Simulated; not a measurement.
# The potential step between two gates: In2Te2 bilayer, AB

Two oppositely charged gates put a neutral stack in a displacement field D. The voltage between them is D/ε₀ times an electrical distance, shorter than the real one because the stack screens.

**Method.** Plane waves with PAW datasets (the program's set soft_2), PBE-D3(BJ); isolated slab, charged sheets 5 Å from the outer atoms behind model barriers, atoms held. Voltages count from the uncharged case.

| run | D/ε₀ (V/nm) | step in an electron's potential, upper less lower gate (eV) |
| --- | --- | --- |
| run 1 | −1.810 | −1.556 |
| run 2 | 0.000 | 0.000 |
| run 3 | 0.905 | 0.778 |
| run 4 | 1.810 | 1.556 |
| run 5 | 2.714 | 2.333 |
| run 6 | 3.619 | ? |

Q: Estimate the withheld value from the rows shown.

A least-squares line through the 5 rows shown has slope 0.8596 and intercept 0.0000; no row lies more than 0.001 eV off it. The size of the slope, 0.860 nm, is the electrical distance; the sheets are 2.431 nm apart, and screening reaches beyond the outer atoms. At 3.619 it gives 0.8596 × 3.619 + 0.0000 = 3.111 eV, beyond the rows fitted. Rounding and scatter of the rows alone allow about ±0.001 eV there.

The run itself gives 3.110 eV: a miss of −0.001 eV, or 0.0 % of the value. Screening stays linear to within 1 % over this range.

Caveats: The gates are model sheets, not atoms. Spin-orbit coupling is left out, which changes the bands of elements this heavy.

Measured cost of this study's runs, whether or not they are used above (PBE-D3(BJ), InTe, 8 atoms, cutoff 420 eV), all on 4 threads of Arm Neoverse V1, shared host:

| run | k-mesh | runs | wall time |
| --- | --- | --- | --- |
| cell relaxation | 12×12×1 | 1 | 5.4 min |
| SCF, bands and DOS | 18×18×1 | 3 | 3.7 to 4.2 min each |
| SCF and bands | 18×18×1 | 3 | 3.8 to 4 min each |
